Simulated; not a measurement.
# What RbNbS3 (model cell, started as cubic perovskite with Nb in the octahedra) distorts into

Which phase does RbNbS3 (model cell, started as cubic perovskite with Nb in the octahedra) fall into along its unstable mode, and how much energy does it gain?

Method: DFT PBE, scalar-relativistic, plane waves, PAW; PAW set soft_1.

The structure was built from a prototype and need not be the compound's stable phase.

## Step 1: Set-up

Symmetry: Pm-3m, No. 221, cubic system. The conventional cell has a = 4.902 Å, b = 4.902 Å, c = 4.902 Å, α = 90.00°, β = 90.00°, γ = 90.00°. Nearest to Rb lie 12 S at 3.47 Å. Nearest to Nb lie 6 S at 2.45 Å. Nearest to S lie 2 Nb at 2.45 Å and 4 Rb at 3.47 Å. Farther neighbours and most contacts between anions are not listed.

Coordinates:

```cif
data_structure
_symmetry_space_group_name_H-M 'Pm-3m'
_symmetry_Int_Tables_number 221
_cell_length_a 4.9017
_cell_length_b 4.9017
_cell_length_c 4.9017
_cell_angle_alpha 90.000
_cell_angle_beta 90.000
_cell_angle_gamma 90.000
_cell_volume 117.77
loop_
_atom_site_label
_atom_site_type_symbol
_atom_site_symmetry_multiplicity
_atom_site_Wyckoff_symbol
_atom_site_fract_x
_atom_site_fract_y
_atom_site_fract_z
_atom_site_occupancy
Rb1 Rb 1 a 0.00000 0.00000 0.00000 1
Nb1 Nb 1 b 0.50000 0.50000 0.50000 1
S1 S 3 c 0.50000 0.50000 0.00000 1
```

## Step 2: Phonons on a q mesh

The cell comes from relaxations at this level that are not shown. Stability and thermal properties need the whole zone. Linear response on a 2×2×2 q mesh gives force constants as far as a supercell of that size would.

The input, input.yaml:

```yaml
crystal:
  lattice:
    - [4.9016615543, 0.0, 0.0]
    - [0.0, 4.9016615543, 0.0]
    - [0.0, 0.0, 4.9016615543]
  atoms:
    - { symbol: Rb, position: [0.0, 0.0, 0.0] }
    - { symbol: Nb, position: [0.5, 0.5, 0.5] }
    - { symbol: S, position: [0.5, 0.5, 0.0] }
    - { symbol: S, position: [0.5, 0.0, 0.5] }
    - { symbol: S, position: [0.0, 0.5, 0.5] }
kpoints:
  mp_grid: { grid: [8, 8, 8] }
hamiltonian:
  xc: pbe
  pseudopotentials: { kind: paw, paw: { folder: soft_1 } }
scf:
  occupations: { method: methfessel_paxton, width: 0.2 }
output:
  eigenvalues: true
phonons:
  method: dfpt
  qmesh: [2, 2, 2]
  temperatures: { t_max: 1000, t_step: 50 }
  qpath:
    path:
      - [[0.0, 0.0, 0.0], [0.0, 0.5, 0.0], [0.5, 0.5, 0.0], [0.0, 0.0, 0.0], [0.5, 0.5, 0.5], [0.0, 0.5, 0.0]]
      - [[0.5, 0.5, 0.5], [0.5, 0.5, 0.0]]
    npoints: 10
```

Run with:

```
$ dft run input.yaml --threads 4 --pin off --max-ram 16384MiB --backend cpu --events-out ev --progress --plain --runs-dir out
```

Numbers of over 12 decimals in the logs are rounded to 6 here.

The log of the run:

```text
Engine: dft, aarch64-unknown-linux-gnu
Pseudopotentials: kind: paw
Pseudopotential: Rb, paw, valence charge 9, recommended cutoff 420 eV (normal), soft_1/Rb.paw
Pseudopotential: Nb, paw, valence charge 13, recommended cutoff 420 eV (normal), soft_1/Nb.paw
Pseudopotential: S, paw, valence charge 6, recommended cutoff 420 eV (normal), soft_1/S.paw
Functional definition: PBE
  parameter kappa = 0.804
  parameter beta = 0.066725
  exchange = pbe_x(kappa = kappa, mu = beta*pi^2/3)
  correlation = pbe_c(beta = beta)
Crystal: 5 atoms, lattice volume = 117.769 Å³
Basis set: ecut = 420 eV, 2325 PW (Γ), exchange–correlation on 72×72×72 points (8 copies of the dense FFT grid, shifted against one another)
Bands: 25, of which v1, the nominal top of the filled ones, is band 20 counted from 1 (19 counted from 0)
Symmetry: 48 space group operations
k-points: 35 of 512
Non-local potential: Rb, projectors of the file, l = 0: 3, l = 1: 2, l = 2: 2
Non-local potential: Nb, projectors of the file, l = 0: 3, l = 1: 2, l = 2: 2, l = 3: 1
Non-local potential: S, projectors of the file, l = 0: 2, l = 1: 2, l = 2: 1
PAW form: soft (Blöchl's): semilocal exchange-correlation on the pseudo side does not see the compensation charge
PAW one-centre angular grid: Rb, 110 points (default); XC on 64 Gauss nodes
PAW one-centre angular grid: Nb, 590 points (default); XC on 64 Gauss nodes
PAW one-centre angular grid: S, 110 points (default); XC on 64 Gauss nodes
Initial density: superposition of atomic densities (chi_scale 0.1, normalization cell, long waves kept (reshape's long-wave potential 0.00 eV rms))
Initial wavefunctions: pseudopotential atomic-orbital guess
Functional: x = pbe(κ = 0.804, μ = 0.219515), c = pbe(β = 0.066725)
SCF iter   1: F=—  HF=-10532.555901 eV  |F-HF|=—  |Δ(HF+E_count)|=         —  Δρ=5.74e-2  dr2=8.56e0  ethr=3.10e-3  ⟨swp⟩=6.5  Hψ=4536  notcnv=0
preconditioner: auto → Resta (q_TF=auto, 2.279 Å⁻¹)  ε∞=4.8  [insulator: Δε(μ)=0.582 eV  Ē_g=9.563 eV  σ=0.200 eV  W_gap=1.06  n_scr=26 (ndim 8)  ℏωp=18.7 eV  f_vac=0.000  D(μ)=-0.05/eV (n_scr^D=0)  ε∞_Penn≈4.8]
SCF iter   2: F=—  HF=-10530.951488 eV  |F-HF|=—  |Δ(HF+E_count)|=    1.60e0  S|Δr|=    0.00e0  Δρ=2.85e-2  dr2=1.59e0  ethr=3.10e-3  ⟨swp⟩=8.3  Hψ=8085  notcnv=0  defer=4
automatic band count: the SCF goes on with 30 bands, as 25 were too few: they end inside the smearing window of the response
preconditioner: auto → Kerker (q_TF=auto, 2.279 Å⁻¹)  [metal: Δε(μ)=0.038 eV  Ē_g=10.528 eV  σ=0.200 eV  W_gap=0.16  n_scr=26 (ndim 8)  ℏωp=18.7 eV  f_vac=0.000  D(μ)=4.99/eV (n_scr^D=32)]
SCF iter   3: F=—  HF=-10530.768557 eV  |F-HF|=—  |Δ(HF+E_count)|=   1.83e-1  S|Δr|=    0.00e0  Δρ=1.41e-2  dr2=3.50e-1  ethr=3.10e-3  ⟨swp⟩=2.0  Hψ=1492  notcnv=0  defer=24
SCF iter   4: F=—  HF=-10530.706063 eV  |F-HF|=—  |Δ(HF+E_count)|=   6.25e-2  S|Δr|=    0.00e0  Δρ=1.07e-2  dr2=3.03e-1  ethr=8.76e-4  ⟨swp⟩=2.1  Hψ=1586  notcnv=0  defer=24
SCF iter   5: F=—  HF=-10530.664904 eV  |F-HF|=—  |Δ(HF+E_count)|=   4.12e-2  S|Δr|=    0.00e0  Δρ=1.67e-3  dr2=7.67e-3  ethr=7.59e-4  ⟨swp⟩=1.3  Hψ=989  notcnv=0  defer=28
SCF iter   6: F=—  HF=-10530.664470 eV  |F-HF|=—  |Δ(HF+E_count)|=   4.34e-4  S|Δr|=    0.00e0  Δρ=1.61e-3  dr2=7.82e-3  ethr=1.92e-5  ⟨swp⟩=2.3  Hψ=1547  notcnv=0  defer=75
SCF iter   7: F=—  HF=-10530.663640 eV  |F-HF|=—  |Δ(HF+E_count)|=   8.31e-4  S|Δr|=    0.00e0  Δρ=8.82e-4  dr2=2.32e-3  ethr=1.92e-5  ⟨swp⟩=1.0  Hψ=912  notcnv=0  defer=75
SCF iter   8: F=—  HF=-10530.663311 eV  |F-HF|=—  |Δ(HF+E_count)|=   3.29e-4  S|Δr|=    0.00e0  Δρ=1.65e-4  dr2=8.90e-5  ethr=5.79e-6  ⟨swp⟩=1.1  Hψ=919  notcnv=0  defer=75
SCF iter   9: F=—  HF=-10530.663300 eV  |F-HF|=—  |Δ(HF+E_count)|=   1.12e-5  S|Δr|=    0.00e0  Δρ=3.58e-5  dr2=2.86e-6  ethr=2.23e-7  ⟨swp⟩=2.4  Hψ=1335  notcnv=0  defer=75
SCF iter  10: F=—  HF=-10530.663298 eV  |F-HF|=—  |Δ(HF+E_count)|=   1.46e-6  S|Δr|=    0.00e0  Δρ=7.68e-6  dr2=1.33e-7  ethr=7.16e-9  ⟨swp⟩=2.2  Hψ=1271  notcnv=0  defer=129
[...]
SCF 1 converged in 14 iterations: F = -10530.663298 eV  dr2 = 1.48e-12
  greatest PAW one-centre occupation: 0.998 electrons in one spin orbital (limit 2), on the Nb atom at site 1 (counted from 0), in its partial waves of l = 0
Initial density: read from a saved state, or passed on in memory by an earlier SCF of this step, an earlier step, the calling program or the single point that the run made first
iter 1 solved again at ethr=1.22e-6 eV; its pass at ethr=3.10e-3 eV (dr2=4.88e-4 eV) is discarded
SCF iter   1: F=—  HF=-10530.663301 eV  |F-HF|=—  |Δ(HF+E_count)|=         —  Δρ=2.10e-6  dr2=4.34e-9  ethr=1.22e-6  ⟨swp⟩=3.1  Hψ=6856  notcnv=0
eigensolver tolerance schedule: the retry pair's looser diagonalisation over-reported the residual by 112369.52 of it (diagonalisation noise at an unbounded share of the residual, at the tolerance the schedule requests for it); recorded, not acted on — ethr = c·dr2/N_el stays at c = 1.0e-1
preconditioner: auto → Kerker (q_TF=auto, 2.279 Å⁻¹)  [metal: Δε(μ)=0.089 eV  Ē_g=8.235 eV  σ=0.200 eV  W_gap=0.36  n_scr=26 (ndim 8)  ℏωp=18.7 eV  f_vac=0.008  D(μ)=2.46/eV (n_scr^D=18)]
SCF iter   2: F=—  HF=-10530.663298 eV  |F-HF|=—  |Δ(HF+E_count)|=   2.54e-6  S|Δr|=    0.00e0  Δρ=9.62e-7  dr2=7.93e-10  ethr=1.09e-11  ⟨swp⟩=4.3  Hψ=2842  notcnv=0
SCF iter   3: F=—  HF=-10530.663298 eV  |F-HF|=—  |Δ(HF+E_count)|=  6.00e-11  S|Δr|=    0.00e0  Δρ=6.59e-7  dr2=3.88e-10  ethr=1.98e-12  ⟨swp⟩=1.0  Hψ=876  notcnv=0
SCF iter   4: F=—  HF=-10530.663298 eV  |F-HF|=—  |Δ(HF+E_count)|=  4.91e-11  S|Δr|=    0.00e0  Δρ=3.11e-7  dr2=9.60e-11  ethr=1.00e-12  ⟨swp⟩=1.0  Hψ=875  notcnv=0
SCF iter   5: F=—  HF=-10530.663298 eV  |F-HF|=—  |Δ(HF+E_count)|=  7.28e-12  S|Δr|=    0.00e0  Δρ=2.50e-7  dr2=6.15e-11  ethr=1.00e-12  ⟨swp⟩=1.0  Hψ=875  notcnv=0
SCF iter   6: F=—  HF=-10530.663298 eV  |F-HF|=—  |Δ(HF+E_count)|=  5.46e-12  S|Δr|=    0.00e0  Δρ=1.88e-7  dr2=3.51e-11  ethr=1.00e-12  ⟨swp⟩=1.0  Hψ=875  notcnv=0
SCF iter   7: F=—  HF=-10530.663298 eV  |F-HF|=—  |Δ(HF+E_count)|=  1.82e-12  S|Δr|=    0.00e0  Δρ=1.60e-7  dr2=2.56e-11  ethr=1.00e-12  ⟨swp⟩=1.0  Hψ=875  notcnv=0
SCF iter   8: F=—  HF=-10530.663298 eV  |F-HF|=—  |Δ(HF+E_count)|=    0.00e0  S|Δr|=    0.00e0  Δρ=1.41e-7  dr2=1.99e-11  ethr=1.00e-12  ⟨swp⟩=1.0  Hψ=875  notcnv=0
SCF iter   9: F=-10530.663298 eV  HF=-10530.663298 eV  |F-HF|=3.64e-12  |Δ(HF+E_count)|=  1.82e-12  S|Δr|=    0.00e0  Δρ=5.18e-8  dr2=2.76e-12  ethr=1.00e-12  ⟨swp⟩=1.9  Hψ=2065  notcnv=0
SCF 2 converged in 9 iterations: F = -10530.663298 eV  dr2 = 2.76e-12
phonons: the bands overlap, so this run is a metal and interpolates without the dipole-dipole term. If the crystal is really an insulator or semiconductor, its LO-TO splitting is missing
NSCF: frozen V_eff on 35 k-points
WARN: eigensolver did not converge in 3 slots of this pass, the one above among them; of largest residual over every band (k=10): 1 band(s) unlocked (lowest unlocked band 29, counted from 0; max residual 8.84e-5 eV among the unlocked bands, 8.84e-5 eV over every band); of lowest unlocked band (k=10): band 29
NSCF: frozen V_eff on 125 k-points
DFPT response loops at q = (0, 0, 0) (fractional): preconditioner auto → Kerker (q_TF=auto, 2.279 Å⁻¹) (partly filled bands, converged f_vac=0.008); β = 1.00, the filter's whole step (`scf.mixing.beta` (0.50) is not read by the response loops under this deck's `scf.mixing.preconditioner`; to damp them name `kerker` or `kerker_dos`, under which they read `scf.mixing.beta`, and type it under 1.00, their step now; both keys bind the ground state too); Broyden in place of MSR1
NSCF: frozen V_eff on 250 k-points
DFPT response loops at q = (0, 0, -0.5) (fractional): mixed as the last ones told, above
NSCF: frozen V_eff on 250 k-points
DFPT response loops at q = (0, -0.5, -0.5) (fractional): mixed as the last ones told, above
NSCF: frozen V_eff on 250 k-points
DFPT response loops at q = (-0.5, -0.5, -0.5) (fractional): mixed as the last ones told, above
SCF converged after 14 iterations
Stability not checked: this state was not tested for a lower state beside it, because cold or Methfessel-Paxton smearing, or corrected tetrahedra, fill the levels in a way that the test cannot read (fill_not_monotonic; see scf.lower_state_search)
Free energy (F): -10530.663298 eV
Harris-Foulkes:  -10530.663298 eV  (|F-HF|=1.82e-12)
Internal energy: -10530.661311 eV  (E = F + TS)
E sigma→0 (E₀):  -10530.662801 eV
Entropy (-TS):   -0.001987 eV (-0.397 meV/atom)
Fermi energy:    6.973216 eV
Step filling:    the computed levels leave a gap of 0.0888 eV = 0.4 smearing widths at the electron count; against every level under it full and every level over it empty, smearing changes F+E_penalty+E_count by +3.075 meV and its σ→0 estimate by +3.572 meV
--- Per-component energies (eV) ---
  E_band       = -254.807752
  E_kinetic    = 868.779232
  E_local      = -2058.959140  (includes V_loc(G=0)·N_el)
  E_nonlocal   = 382.538471
  E_hartree    = 657.866260
  E_xc         = -556.504265
  E_vxc        = -577.849743  (∫ρ·V_xc dr)
  E_paw        = -7528.764428  (= ΣΔE_a)
  E_vpaw       = -185.049067  (= ΣTr[D̂ρ^β])
  E_aug_tail   = 0.000026  (compensation charges beyond the density's cutoff)
  E_ewald      = -2295.617467
  E_smearing   = -0.001987  (= −TS)
  E_closure    = -0.000000  (closes the sum)
  Σ components = -10530.663298   (vs F -10530.663298, Δ=0.00e0)
--- Band table (eV; the first three rows and the last of 35) ---
  k-point 0: bands = [... 16 lower, 5.8205, 6.3276, 6.3276, 6.3276, 6.5210, 6.5210, 6.5210, 8.2866, ... 6 higher]
  k-point 1: bands = [... 16 lower, 5.7366, 5.9912, 6.2794, 6.2794, 6.3359, 7.0893, 7.0893, 8.2946, ... 6 higher]
  k-point 2: bands = [... 16 lower, 5.2969, 5.5499, 6.2339, 6.2339, 6.3563, 7.8950, 7.8950, 8.3103, ... 6 higher]
  k-point 34: bands = [... 16 lower, 3.1086, 7.0838, 7.0838, 7.0838, 9.2923, 9.2923, 9.2923, 11.8792, ... 6 higher]
--- Phonons (Γ-DFPT): 4 representative perturbations + reference (Σ response iterations 12) ---
  ASR residual: 4.733e-5 → 0.000e0 eV/Å²; symmetrization residual: 2.063e-6 eV/Å²
  ASR residual per site (eV/Å²): 6.03e-6 4.73e-5 1.12e-5 1.12e-5 1.12e-5
  Γ frequencies (cm⁻¹): -58.89 -58.89 -58.89 0.00 0.00 0.00 95.52 95.52 95.52 141.52 141.52 141.52 284.96 284.96 284.96
--- Phonons (arbitrary-q DFPT): 4 irreducible q on the 2×2×2 mesh ---
  q = [0.0000, 0.0000, 0.0000] (star 1, of the zone-centre solve; hermiticity 6.33e-7, symmetrization 1.01e-12): -58.89 -58.89 -58.89 -0.00 -0.00 0.00 95.52 95.52 95.52 141.52 141.52 141.52 284.96 284.96 284.96
  q = [0.0000, 0.0000, -0.5000] (star 3, 9 solved perturbations in 975 linear systems a pass and spin channel, the states on 125 of 512 k-point pairs; hermiticity 5.68e-7, symmetrization 1.47e-13): -61.20 -61.20 71.43 71.43 78.59 100.45 100.45 148.88 158.04 167.49 167.49 228.19 271.97 271.97 373.45
  q = [0.0000, -0.5000, -0.5000] (star 3, 9 solved perturbations in 975 linear systems a pass and spin channel, the states on 125 of 512 k-point pairs; hermiticity 4.70e-7, symmetrization 9.20e-14): -73.28 -71.48 67.58 70.60 70.60 74.91 156.26 156.26 163.43 163.43 217.53 217.57 217.57 253.44 412.73
  q = [-0.5000, -0.5000, -0.5000] (star 1, 4 solved perturbations in 350 linear systems a pass and spin channel, the states on 125 of 512 k-point pairs; hermiticity 1.65e-7, symmetrization 1.27e-13): -237.79 -237.79 60.68 60.68 60.68 74.53 74.53 74.53 207.65 207.65 207.65 214.83 214.83 214.83 440.34
  sum rule: each row above includes the acoustic sum rule's correction from the zone centre's row sums; it moved no ω² by more than (0.37 cm⁻¹)²
  mesh force constants: q→R imaginary residual 4.77e-18; ASR residual 4.733e-5 → 0.000e0 eV/Å²; symmetrization residual 1.155e-14 eV/Å²
  interpolated dispersion: 62 rows × 15 modes
  density of states and harmonic sums: on the 14×14×14 q-mesh, interpolated from the force constants of a 2×2×2 supercell (no non-analytic term)
  largest difference from the sums on the solved wave vectors: F 3.01e-1 eV, S 4.23e-4 and C_V 1.27e-4 eV/K
  zero-point energy: 0.135513 eV/cell   skipped modes (ω ≤ 0): 154, of them read as no rigid motion or as one in doubt: 151 (1.075e0 modes/cell left out, lowest -237.79 cm⁻¹)   left out of the sums: 7.18e-2 of the cell's modes: C_V's classical limit lies that fraction below 3 k_B per atom; for a crystal, a wire or a layer, F and S can be off by more, and a phonons.interpolated_qmesh denser along its periods is the remedy for the sampling
```

It took 4 min on 4 threads of Arm Neoverse V2, shared host; peak memory 1.3 GiB.

Reading the cycles: dr2 is the Hartree energy of the density residual (eV), the measure of convergence; HF is the Harris–Foulkes estimate of the energy, which meets the free energy F at convergence.

This step gave:

* volume per atom: 23.55 Å³
* gap on the k-mesh: 0 eV
* sum-rule residual before enforcement: 4.73e-5 eV/Å²
* lowest frequency on the path: -237.8 cm⁻¹
* point group: m-3m
* highest frequency on the path or at a solved wavevector: 440.3 cm⁻¹
* highest optical mode at the zone centre (no LO-TO term): 285.0 cm⁻¹
* lowest optical zone-centre mode: -58.89 cm⁻¹
* lowest mode on the q mesh (acoustic modes at Γ apart): -237.8 cm⁻¹

Frequencies (cm⁻¹) solved at each irreducible wavevector; negative means imaginary. Frequencies by wavevector, by row:

| q in reciprocal lattice units | star | mode 1 | mode 2 | mode 3 | mode 4 | mode 13 | mode 14 | mode 15 |
| --- | --- | --- | --- | --- | --- | --- | --- | --- |
| 0 0 0 | 1 | -58.9 | -58.9 | -58.9 | 0 | 285 | 285 | 285 |
| 0 0 -0.5 | 3 | -61.2 | -61.2 | 71.4 | 71.4 | 272 | 272 | 373.4 |
| 0 -0.5 -0.5 | 3 | -73.3 | -71.5 | 67.6 | 70.6 | 217.6 | 253.4 | 412.7 |
| -0.5 -0.5 -0.5 | 1 | -237.8 | -237.8 | 60.7 | 60.7 | 214.8 | 214.8 | 440.3 |

Interpolated from a 2×2×2 q mesh. The phonon branches at the labelled points (cm⁻¹):

| point | branch 1 | branch 2 | branch 3 | branch 4 | branch 12 | branch 13 | branch 14 | branch 15 |
| --- | --- | --- | --- | --- | --- | --- | --- | --- |
| Γ | -59 | -59 | -59 | 0 | 142 | 285 | 285 | 285 |
| halfway | -56 | -56 | 50 | 50 | 162 | 280 | 280 | 326 |
| X | -61 | -61 | 71 | 71 | 228 | 272 | 272 | 374 |
| halfway | -66 | 64 | 68 | 73 | 202 | 226 | 264 | 396 |
| M | -73 | -72 | 68 | 71 | 218 | 218 | 253 | 413 |
| halfway | -60 | 40 | 66 | 75 | 190 | 239 | 273 | 365 |
| Γ | -59 | -59 | -59 | 0 | 142 | 285 | 285 | 285 |
| halfway | 40 | 40 | 74 | 88 | 192 | 217 | 217 | 400 |
| R | -238 | -238 | 61 | 61 | 215 | 215 | 215 | 440 |
| halfway | 39 | 47 | 70 | 73 | 197 | 203 | 224 | 422 |
| X | -61 | -61 | 71 | 71 | 228 | 272 | 272 | 374 |
| jump to R | -238 | -238 | 61 | 61 | 215 | 215 | 215 | 440 |
| halfway | -176 | -57 | 64 | 72 | 216 | 217 | 217 | 435 |
| M | -73 | -72 | 68 | 71 | 218 | 218 | 253 | 413 |

Symmetry leaves 4 wavevectors to solve. The lowest mode among them, the acoustic zeros apart, lies at q = (-0.5, -0.5, -0.5) and is imaginary, 237.8i cm⁻¹, so the energy falls along it.

## Step 3: The mode frozen in, largest atomic shift 0 Å

The mode followed lies at q = (-0.5, -0.5, -0.5) with frequency 237.8i cm⁻¹ and is 2-fold degenerate, the softest among the wavevectors solved. At small amplitude the distorted cell has space group no. 69 by a symmetry search on the positions. The undistorted cell that holds it gives the zero of energy on the same k mesh.

System of this step: RbNbS3 (model cell, started as cubic perovskite with Nb in the octahedra). Symmetry: Pm-3m, No. 221, cubic system. The conventional cell has a = 4.902 Å, b = 4.902 Å, c = 4.902 Å, α = 90.00°, β = 90.00°, γ = 90.00°. Nearest to Rb lie 12 S at 3.47 Å. Nearest to Nb lie 6 S at 2.45 Å. S has 2 Nb at 2.45 Å and 4 Rb at 3.47 Å nearest. Farther neighbours and most contacts between anions are not listed.

input.yaml, the sections that differ from step 2:

```yaml
crystal:
  lattice:
    - [4.9016615543, 4.9016615543, 0.0]
    - [4.9016615543, 0.0, 4.9016615543]
    - [4.9016615543, 0.0, -4.9016615543]
  atoms:
    - { symbol: Rb, position: [0.0, 0.5, 0.5] }
    - { symbol: Rb, position: [0.0, 0.0, 0.0] }
    - { symbol: Nb, position: [0.5, 0.25, 0.75] }
    - { symbol: Nb, position: [0.5, 0.75, 0.25] }
    - { symbol: S, position: [0.5, 0.5, 0.5] }
    - { symbol: S, position: [0.5, 0.0, 0.0] }
    - { symbol: S, position: [0.0, 0.0, 0.5] }
    - { symbol: S, position: [0.0, 0.5, 0.0] }
    - { symbol: S, position: [0.5, 0.0, 0.5] }
    - { symbol: S, position: [0.5, 0.5, 0.0] }
output:
  forces: true
  stress: true
  eigenvalues: true
# kpoints, hamiltonian, scf: as in step 2
# phonons: removed
```

The log of the run:

```text
[...]
Crystal: 10 atoms, lattice volume = 235.537 Å³
Basis set: ecut = 420 eV, 4645 PW (Γ), exchange–correlation on 96×96×96 points (8 copies of the dense FFT grid, shifted against one another)
Bands: 50, of which v1, the nominal top of the filled ones, is band 40 counted from 1 (39 counted from 0)
Symmetry: 96 space group operations
[...]
k-points: 29 of 512
[...]
k-point 0: bands = [... 36 lower, 6.3601, 6.5160, 6.5160, 6.5160, 7.0715, 7.0715, 7.0715, 8.3217, ... 6 higher]
  k-point 1: bands = [... 36 lower, 6.2799, 6.7919, 6.7919, 6.8398, 6.9561, 6.9561, 7.0099, 8.6153, ... 6 higher]
  k-point 2: bands = [... 36 lower, 6.0541, 6.6727, 6.6727, 6.8428, 7.2040, 7.2965, 7.2965, 8.9046, ... 6 higher]
  k-point 28: bands = [... 36 lower, 5.4941, 5.4941, 6.3365, 6.3365, 7.8906, 7.8906, 8.8451, 8.8451, ... 6 higher]
[key lines of the parts left out:]
SCF converged after 10 iterations
Free energy (F): -21061.341294 eV
Fermi energy:    6.923658 eV
P = ⅓ Tr σ = -0.0684 GPa (-0.684 kbar)
```

It took 6.7 s on 4 threads; peak memory 0.74 GiB.

This step gave:

```
pressure                         : -0.06836 GPa
energy from the undistorted cell : 0 meV/atom
```

The run ends at a pressure of -0.07 GPa.

(Part 1 of 3 ends here.)

[Logs are printed without paths, hosts, clocks, repeated set-up lines and the standing remarks that a program may print on its own settings, such as how far it seeks lower states.]

[Hosts, paths, dates, database ids (printed as entryN), source tags and the programs' standing remarks are cut or masked in the printed files.]
